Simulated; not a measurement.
Consider TcTe2 (1H sheet).

The cell holds 3 atoms: 1 Tc and 2 Te. Cell: a = 3.617 Å, b = 3.617 Å, c = 31.232 Å, α = 90.0°, β = 90.0°, γ = 120.0°. Vacuum lies along c.

```xyz
3
Lattice="-3.1320 1.8083 0.0000 0.0000 -3.6166 0.0000 0.0000 0.0000 31.2316" Properties=species:S:1:pos:R:3
Tc    0.0000    0.0000    9.6721
Te   -1.0440   -1.8083   11.3235
Te   -1.0440   -1.8083    8.0208
```

The structure was relaxed with PBEsol. The structure was generated from a model, not taken from a measurement. The runs that relaxed it are not among those shown. The program's search for lower electronic states was switched off, so nothing shows that the state found is the lowest. Spin-orbit coupling is left out unless a run names it. PAW set soft_2, made with PBE.

A constrained-RPA run (non-magnetic PBEsol; Tc d + anion p, bands v8 to c3, 6×6×1 mesh, medium accuracy) builds 11 functions on bands 9.1 eV wide, with 15.0 electrons in the window. The bare on-site interaction is 13.9 eV and the bare J 0.52 eV.

**Question.** What U and J survive the screening?

On the Tc d shell, U = 5.88 eV (42 % of the bare value), U′ = 5.12 eV, J = 0.39 eV.

The parent state is non-magnetic and the interaction static (zero frequency); U depends on the window and the orbitals, so it belongs to this model alone. A window that holds the anion p bands defines a model with explicit ligands; its U belongs to that model and is not the U of DFT+U.

Cost of the run (SCF and constrained RPA, PBEsol, TcTe2, 3 atoms, k-mesh 6×6×1, cutoff 500 eV, screening k-mesh 6×6×1): 8.9 min of wall time on 8 threads of Arm Neoverse V2, shared host.

[Paths, hosts, dates, memory and timing lines, banners, echoed tables and standing remarks are left out of the program output.]

[Logs are printed without paths, hosts, clocks, repeated set-up lines and the standing remarks that a program may print on its own settings, such as how far it seeks lower states.]

[Runs of the session that timed out or met a known fault of the program may be left out.]

[Hosts, paths, dates, database ids (printed as entryN), source tags and the programs' standing remarks are cut or masked in the printed files.]
